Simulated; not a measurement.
# Scatterers in a linear Tc chain, part 3 of 4

Which defect blocks the current most, and in which spin?

DFT PBE, plane waves, PAW; relaxation of a chain's period (the session's first sound run).

So far, absolute moment (μB): step 4 (relaxing the junction, 14 atoms, spin collinear, defect CO …) 12.4.

## Step 5: Transmission between the leads, 14 atoms

This step: DFT PBE, plane waves, PAW; transmission of a junction in a chain.

The cell is now read as a scatterer between two semi-infinite leads, named by two sites one period apart. The scattering states in its self-consistent potential are matched to the leads' states at each energy. One point across is taken, as for a wire in vacuum.

input.yaml reads:

```yaml
crystal:
  lattice:
    - [7.5, 0.0, 0.0]
    - [0.0, 7.5, 0.0]
    - [0.0, 0.0, 26.0229557244]
  atoms:
    - { symbol: Tc, position: [0.5, 0.5, 0.0] }
    - { symbol: Tc, position: [0.5, 0.5, 0.083333333] }
    - { symbol: Tc, position: [0.5, 0.5, 0.166666667] }
    - { symbol: Tc, position: [0.5, 0.5, 0.25] }
    - { symbol: Tc, position: [0.5, 0.4010962914, 0.3514122113], spin: 0.2 }
    - { symbol: Tc, position: [0.5, 0.5878731582, 0.4068846026], spin: -0.17 }
    - { symbol: Tc, position: [0.5, 0.4860691398, 0.5], spin: 0.25 }
    - { symbol: Tc, position: [0.5, 0.5878731582, 0.5931153974], spin: -0.17 }
    - { symbol: Tc, position: [0.5, 0.4010962914, 0.6485877887], spin: 0.2 }
    - { symbol: Tc, position: [0.5, 0.5, 0.75] }
    - { symbol: Tc, position: [0.5, 0.5, 0.833333333] }
    - { symbol: Tc, position: [0.5, 0.5, 0.916666667] }
    - { symbol: C, position: [0.5, 0.7282059743, 0.5] }
    - { symbol: O, position: [0.5, 0.88793782, 0.5] }
magnetization:
  spin_polarized: true
kpoints:
  mp_grid: { grid: [1, 1, 5] }
scf:
  occupations: { method: fermi_dirac, width: 0.05 }
hamiltonian:
  xc: pbe
output:
  transmission:
    e_range: [-2, 2]
    de: 0.035
    kmesh: [1, 1]
    reduced_basis: true
    leads: [[11, 0]]
  dos: { projected: true, e_range: [-4, 3] }
  write_potential: true
  write_density: true
  volumetric_format: npy
  elf: true
```

Run with:

```console
dft run input.yaml --threads 4 --pin off --max-ram 8192MiB --backend cpu --events-out ev --progress --plain --runs-dir out
```

Numbers of over 12 decimals in the logs are rounded to 6 here.

What it wrote:

```text
Engine: dft, aarch64-unknown-linux-gnu
Pseudopotentials: kind: paw
Pseudopotential: Tc, paw, valence charge 15, recommended cutoff 500 eV (normal), Tc.paw
Pseudopotential: C, paw, valence charge 4, recommended cutoff 420 eV (normal), C.paw
Pseudopotential: O, paw, valence charge 6, recommended cutoff 420 eV (normal), O.paw
Functional definition: PBE
  parameter kappa = 0.804
  parameter beta = 0.066725
  exchange = pbe_x(kappa = kappa, mu = beta*pi^2/3)
  correlation = pbe_c(beta = beta)
Crystal: 14 atoms, lattice volume = 1463.791 Å³
Basis set: ecut = 500 eV, 37295 PW (Γ)
Bands: 115, of which v1, the nominal top of the filled ones, is band 95 counted from 1 (94 counted from 0)
Symmetry: 4 space group operations
Space group: Pmm2 (ITA 25), of the structure as read, at distance tolerance 1.1e-4 Å
Magnetic group: BNS 25.57 (UNI 155), of the structure as read, at distance tolerance 1.1e-4 Å
k-points: 3 of 5
Non-local potential: Tc, projectors of the file, l = 0: 3, l = 1: 3, l = 2: 2, l = 3: 2
Non-local potential: C, projectors of the file, l = 0: 2, l = 1: 2, l = 2: 1
Non-local potential: O, projectors of the file, l = 0: 2, l = 1: 2, l = 2: 1
PAW form: soft (Blöchl's): semilocal exchange-correlation on the pseudo side does not see the compensation charge
PAW one-centre angular grid: Tc, 590 points (default); XC on 64 Gauss nodes
PAW one-centre angular grid: C, 110 points (default); XC on 64 Gauss nodes
PAW one-centre angular grid: O, 110 points (default); XC on 64 Gauss nodes
Initial density: superposition of atomic densities (neutral atoms: chi_scale 0, normalization atom)
Starting moments: Σ|m| = 0.99 μB on 5 of 14 sites
Initial wavefunctions: pseudopotential atomic-orbital guess
Functional: x = pbe(κ = 0.804, μ = 0.219515), c = pbe(β = 0.066725)
SCF iter   1: F=—  HF=-65560.181181 eV  |F-HF|=—  |Δ(HF+E_count)|=         —  Δρ=2.30e-2 (↑2.29e-2 ↓2.30e-2)  dr2=1.52e2  dr2_m=9.08e-3  M=0.271 μB ∫|m|=0.911 μB  β_m=0.30  ethr=3.10e-3  ⟨swp⟩=7.7  Hψ=2500  notcnv=0
Mixer restart at iter 1: flushing history
preconditioner: auto → LDOS  [metal: Δε(μ)=0.019 eV  Ē_g=3.649 eV  σ=0.050 eV  W_gap=0.09  n_scr=204 (ndim 8)  ℏωp=9.3 eV  f_vac=0.595  D(μ)=18.78/eV (n_scr^D=84)]
spin=Collinear: LDOS preconditioning applied to the charge; magnetization (m = ρ↑ − ρ↓) channel mixes plain (no charge-response kernel on spin).
SCF iter   2: F=—  HF=-65551.212286 eV  |F-HF|=—  |Δ(HF+E_count)|=    8.97e0  Δρ=1.50e-2 (↑1.48e-2 ↓1.50e-2)  dr2=5.68e1  dr2_m=2.75e-2  M=0.567 μB ∫|m|=1.195 μB  β_m=0.51  ethr=3.10e-3  ⟨swp⟩=3.0  Hψ=1260  notcnv=0  defer=6
[...]
SCF 2 converged in 39 iterations: F = -65547.073468 eV  dr2 = 1.65e-8
[...]
WARN: the run's close named another order or size of the moments than the input gives or it holds, and an SCF from ferrimagnetic starting moments (1.28, -2.00, 2.00, -1.72, -2.00, -2.00, 2.00, -2.00, -2.00, 1.72, -2.00, 2.00, 0.00, 0.00 Bohr magnetons, atom by atom) closed 112.10 meV lower in free energy than the state that the run had reached: every number and product of the report is of that SCF, unless a later one [...]
WARN: The output density's exchange-correlation potential varies sharply where the density is thin. Do not read a vacuum level from v_tot or v_xc, or from such a field of the output density. On a cell that repeats whose density bears no net charge and no dipole along the vacuum's axis use v_es (v_loc + v_h of the components); under efield.dipole_correction with no amplitude use v_es + v_field, which holds any externa [...]
SCF converged after 39 iterations
Magnetization: -0.3375 μB (94.8313 up, 95.1687 down)
Absolute magnetization: 14.6621 μB (∫|ρ↑−ρ↓|, with the PAW one-centre terms)
Spin contamination: 5.3498 ħ² per cell (⟨S²⟩ above its minimum at these occupations)
Per-site moments (μB) at R_I (Å): [(0.189158, 0.894539), (-0.842830, 0.894539), (1.224631, 0.894539), (-1.482963, 0.894539), (-0.435494, 0.829747), (0.047173, 0.829747), (0.392081, 0.749111), (-0.365593, 0.829747), (-0.145237, 0.829747), (1.613156, 0.894539), (-1.147335, 0.894539), (0.631571, 0.894539), (-0.010115, 0.494170), (-0.010457, 0.494170)]
Free energy (F): -65547.073468 eV
Harris-Foulkes:  -65547.073468 eV  (|F-HF|=1.34e-8)
Internal energy: -65546.970680 eV  (E = F + TS)
E sigma→0 (E₀):  -65547.022074 eV
Entropy (-TS):   -0.102788 eV (-7.342 meV/atom)
Fermi energy:    -0.994435 eV
--- Per-component energies (eV) ---
  E_band       = -4874.348776
  E_kinetic    = 7775.497297
  E_local      = -50371.998262  (includes V_loc(G=0)·N_el)
  E_nonlocal   = 3520.710947
  E_hartree    = 19663.531452
  E_xc         = -2957.512138
  E_vxc        = -3638.710218  (∫ρ·V_xc dr)
  E_paw        = -39600.148787  (= ΣΔE_a)
  E_vpaw       = -1486.915424  (= ΣTr[D̂ρ^β])
  E_aug_tail   = 0.000684  (compensation charges beyond the density's cutoff)
  E_ewald      = -3577.051872
  E_smearing   = -0.102788  (= −TS)
  E_closure    = -0.000000  (closes the sum)
  Σ components = -65547.073468   (vs F -65547.073468, Δ=0.00e0)
--- Band table (eV; the first three rows and the last of 6) ---
  k-point 0 ↑: bands = [... 91 lower, -1.4555, -1.1569, -1.1052, -0.9730, -0.9099, -0.8185, -0.7147, -0.6931, ... 29 higher]
  k-point 1 ↑: bands = [... 91 lower, -1.4555, -1.1793, -1.1722, -1.1083, -0.8034, -0.7735, -0.7145, -0.6740, ... 29 higher]
  k-point 2 ↑: bands = [... 91 lower, -1.4558, -1.3022, -1.2850, -1.1334, -0.7747, -0.7428, -0.7133, -0.6142, ... 29 higher]
  k-point 2 ↓: bands = [... 91 lower, -1.3664, -1.3484, -1.2022, -1.1116, -0.9968, -0.7473, -0.7209, -0.6977, ... 29 higher]
Error: transmission: the sites of the lead [11, 0] differ in their species, or no multiple of their step up to half the cell repeats the moments and Hubbard potentials there. The run can end with other places, moments or Hubbard potentials than the input shows: name the leads of that state
```

Run time: 9.1 min. Hardware: 4 threads of Arm Neoverse V2, shared host; peak memory 5.3 GiB.

The run ended with an error after its SCF cycle had converged; no result of it is taken.

The program's message: “Error: transmission: the sites of the lead [11, 0] differ in their species, or no multiple of their step up to half the cell repeats the moments and Hubbard potentials there. The run can end with othe …”

## Step 6: Relaxation of the scattering region, 12 atoms, spin none, defect one Tc replaced by Ba

This step: DFT PBE, plane waves, PAW; relaxation of a junction in a chain, ends held.

System of this step: linear Tc chain, one Tc replaced by Ba. The cell holds 12 atoms: 11 Tc and 1 Ba. Its edges and angles: a = 7.500 Å, b = 7.500 Å, c = 27.247 Å, α = 90.0°, β = 90.0°, γ = 90.0°. Regions: held atoms, 7 atoms (7 Tc); free atoms, 5 atoms (4 Tc and 1 Ba). Vacuum lies along a and b. The structure's axis is c.

5 atoms at the defect are free to relax, while 7 stay where the perfect chain has them, so that the ends still repeat as a lead.

input.yaml reads:

```yaml
crystal:
  lattice:
    - [7.5, 0.0, 0.0]
    - [0.0, 7.5, 0.0]
    - [0.0, 0.0, 27.2469557244]
  atoms:
    - { symbol: Tc, position: [0.5, 0.5, 0.0] }
    - { symbol: Tc, position: [0.5, 0.5, 0.079589796] }
    - { symbol: Tc, position: [0.5, 0.5, 0.159179592] }
    - { symbol: Tc, position: [0.5, 0.5, 0.238769388] }
    - { symbol: Tc, position: [0.5, 0.5, 0.318359183] }
    - { symbol: Tc, position: [0.5, 0.5, 0.397948979] }
    - { symbol: Ba, position: [0.5, 0.5, 0.5] }
    - { symbol: Tc, position: [0.5, 0.5, 0.602051021] }
    - { symbol: Tc, position: [0.5, 0.5, 0.681640817] }
    - { symbol: Tc, position: [0.5, 0.5, 0.761230612] }
    - { symbol: Tc, position: [0.5, 0.5, 0.840820408] }
    - { symbol: Tc, position: [0.5, 0.5, 0.920410204] }
kpoints:
  mp_grid: { grid: [1, 1, 3] }
scf:
  occupations: { method: fermi_dirac, width: 0.05 }
hamiltonian:
  xc: pbe
relax:
  constraints: [{ sites: [0, 1, 2, 3, 9, 10, 11] }]
  f_tol: 0.03
  max_steps: 40
```

What it wrote:

```text
[...]
Crystal: 12 atoms, lattice volume = 1532.641 Å³
Basis set: ecut = 500 eV, 38979 PW (Γ), exchange–correlation on 120×120×400 points (8 copies of the dense FFT grid, shifted against one another)
Bands: 105, of which v1, the nominal top of the filled ones, is band 88 counted from 1 (87 counted from 0)
Symmetry: 16 space group operations
[...]
k-points: 2 of 3
[...]
SCF iter   1: F=—  HF=-65294.436668 eV  |F-HF|=—  |Δ(HF+E_count)|=         —  Δρ=3.96e-2  dr2=6.11e1  ethr=3.10e-3  ⟨swp⟩=6.0  Hψ=862  notcnv=0
[...]
SCF iter  11: F=-65279.721508 eV  HF=-65279.721521 eV  |F-HF|=1.27e-5  |Δ(HF+E_count)|=   1.35e-6  Δρ=2.40e-5  dr2=1.64e-5  ethr=1.29e-8  ⟨swp⟩=4.0  Hψ=813  notcnv=0
SCF 1 converged in 11 iterations: F = -65279.721508 eV  dr2 = 1.64e-5
[...]
relax step   1: F+E_penalty+E_count = -65279.72150811 eV  Δ(F+E_penalty+E_count) = +0.000e0 eV  max|allowed force component| = 2.090e0 eV/Å  Δτ_max = 0.0000 Å  (11 SCF iters, dr2 threshold 2.25e-5 eV, accepted)
[...]
SCF iter   1: F=—  HF=-65280.242646 eV  |F-HF|=—  |Δ(HF+E_count)|=         —  Δρ=8.84e-3  dr2=1.00e1  ethr=3.10e-3  ⟨swp⟩=4.0  Hψ=408  notcnv=0
[...]
SCF iter   7: F=-65280.002390 eV  HF=-65280.002430 eV  |F-HF|=4.00e-5  |Δ(HF+E_count)|=   2.96e-5  Δρ=3.92e-5  dr2=5.31e-5  ethr=5.71e-8  ⟨swp⟩=4.0  Hψ=787  notcnv=0
SCF 2 converged in 7 iterations: F = -65280.002390 eV  dr2 = 5.31e-5
[...]
relax step   2: F+E_penalty+E_count = -65280.00239008 eV  Δ(F+E_penalty+E_count) = -2.809e-1 eV  max|allowed force component| = 9.589e-1 eV/Å  Δτ_max = 0.0962 Å  (7 SCF iters, dr2 threshold 1.00e-4 eV, accepted)
[...]
SCF iter   7: F=-65280.022346 eV  HF=-65280.022352 eV  |F-HF|=5.51e-6  |Δ(HF+E_count)|=   9.02e-6  Δρ=1.64e-5  dr2=1.12e-5  ethr=3.28e-8  ⟨swp⟩=4.0  Hψ=753  notcnv=0
SCF 3 converged in 7 iterations: F = -65280.022346 eV  dr2 = 1.12e-5
relax step   3: F+E_penalty+E_count = -65280.02234608 eV  Δ(F+E_penalty+E_count) = -1.996e-2 eV  max|allowed force component| = 5.775e-1 eV/Å  Δτ_max = 0.0515 Å  (7 SCF iters, dr2 threshold 5.75e-5 eV, accepted)
[...]
relax step   4: F+E_penalty+E_count = -65280.03761466 eV  Δ(F+E_penalty+E_count) = -1.527e-2 eV  max|allowed force component| = 3.883e-1 eV/Å  Δτ_max = 0.0590 Å  (7 SCF iters, dr2 threshold 7.02e-5 eV, accepted)
[...]
relax step   5: F+E_penalty+E_count = -65280.04346671 eV  Δ(F+E_penalty+E_count) = -5.852e-3 eV  max|allowed force component| = 4.342e-3 eV/Å  Δτ_max = 0.0168 Å  (6 SCF iters, dr2 threshold 5.47e-5 eV, accepted)
[...]
SCF iter   6: F=-65280.043486 eV  HF=-65280.043486 eV  |F-HF|=6.70e-8  |Δ(HF+E_count)|=   1.96e-8  Δρ=1.07e-6  dr2=7.24e-8  ethr=5.71e-11  ⟨swp⟩=5.0  Hψ=706  notcnv=0
SCF 6 converged in 6 iterations: F = -65280.043486 eV  dr2 = 7.24e-8
relax step   6: F+E_penalty+E_count = -65280.04348627 eV  Δ(F+E_penalty+E_count) = -1.955e-5 eV  max|allowed force component| = 5.510e-3 eV/Å  Δτ_max = 0.0000 Å  (6 SCF iters, accepted)
SCF converged after 6 iterations
Free energy (F): -65280.043486 eV
[...]
Internal energy: -65279.811456 eV  (E = F + TS)
E sigma→0 (E₀):  -65279.927471 eV
Entropy (-TS):   -0.232030 eV (-19.336 meV/atom)
Fermi energy:    -1.087384 eV
[...]
--- Forces (eV/Å), atoms counted from 1 ---
  atom   1  Tc     0.00000000     0.00000000     0.00000000
  atom   2  Tc     0.00000000     0.00000000     0.66621012
  atom   3  Tc     0.00000000     0.00000000    -0.74524244
  atom   4  Tc     0.00000000     0.00000000    -0.16806857
  atom   5  Tc     0.00000000     0.00000000     0.00551031
  atom   6  Tc     0.00000000     0.00000000    -0.00357603
  atom   7  Ba     0.00000000    -0.00000000     0.00000000
  atom   8  Tc     0.00000000     0.00000000     0.00357603
  atom   9  Tc     0.00000000     0.00000000    -0.00551031
  atom  10  Tc     0.00000000     0.00000000     0.16806857
  atom  11  Tc     0.00000000     0.00000000     0.74524244
  atom  12  Tc     0.00000000     0.00000000    -0.66621012
  max |Σ_I F_I| component: 1.11e-16 eV/Å
--- Relaxed structure (6 steps of the walk, 6 accepted, 0 SCFs on fresh bases) ---
  F+E_penalty+E_count = -65280.04348627 eV   max|allowed force component| = 5.510e-3 eV/Å
  atoms:
    - { symbol: Tc, position: [0.5, 0.5, 0.0] }
    - { symbol: Tc, position: [0.5, 0.5, 0.079589796] }
    - { symbol: Tc, position: [0.5, 0.5, 0.159179592] }
    - { symbol: Tc, position: [0.5, 0.5, 0.238769388] }
    - { symbol: Tc, position: [0.5, 0.5, 0.319307] }
    - { symbol: Tc, position: [0.5, 0.5, 0.393874] }
    - { symbol: Ba, position: [0.5, 0.5, 0.5] }
    - { symbol: Tc, position: [0.5, 0.5, 0.606126] }
    - { symbol: Tc, position: [0.5, 0.5, 0.680693] }
    - { symbol: Tc, position: [0.5, 0.5, 0.761231] }
    - { symbol: Tc, position: [0.5, 0.5, 0.840820408] }
    - { symbol: Tc, position: [0.5, 0.5, 0.920410204] }
```

It took 36 s on 4 threads; peak memory 2.6 GiB.

Relaxation path:

| step | energy less that of the first step (eV) | largest force component (eV/Å) |
| --- | --- | --- |
| 1 | 0.0000 | 2.0902 |
| 2 | -0.2809 | 0.9589 |
| 3 | -0.3008 | 0.5775 |
| 4 | -0.3161 | 0.3883 |
| 5 | -0.3220 | 0.0043 |
| 6 | -0.3220 | 0.0055 |

Forces are held to the 16 operations that the run works with; a distortion that breaks them can't arise in this run.

The atoms that moved most (Å):

| atom | dx | dy | dz | length |
| --- | --- | --- | --- | --- |
| Tc8 | 0.000 | 0.000 | 0.111 | 0.111 |
| Tc6 | 0.000 | 0.000 | -0.111 | 0.111 |
| Tc5 | 0.000 | 0.000 | 0.026 | 0.026 |
| Tc9 | 0.000 | 0.000 | -0.026 | 0.026 |

Numbers from this step:

- energy at zero smearing: -65279.9275 eV

The largest force component on a free atom ends at 0.006 eV/Å, under the limit of 0.03. Ba ends nearest to Tc at 2.89 Å and Tc at 2.89 Å.

(Continued in part 4 of 4.)

[Logs are printed without paths, hosts, clocks, repeated set-up lines and the standing remarks that a program may print on its own settings, such as how far it seeks lower states.]

[Hosts, paths, dates, database ids (printed as entryN), source tags and the programs' standing remarks are cut or masked in the printed files.]
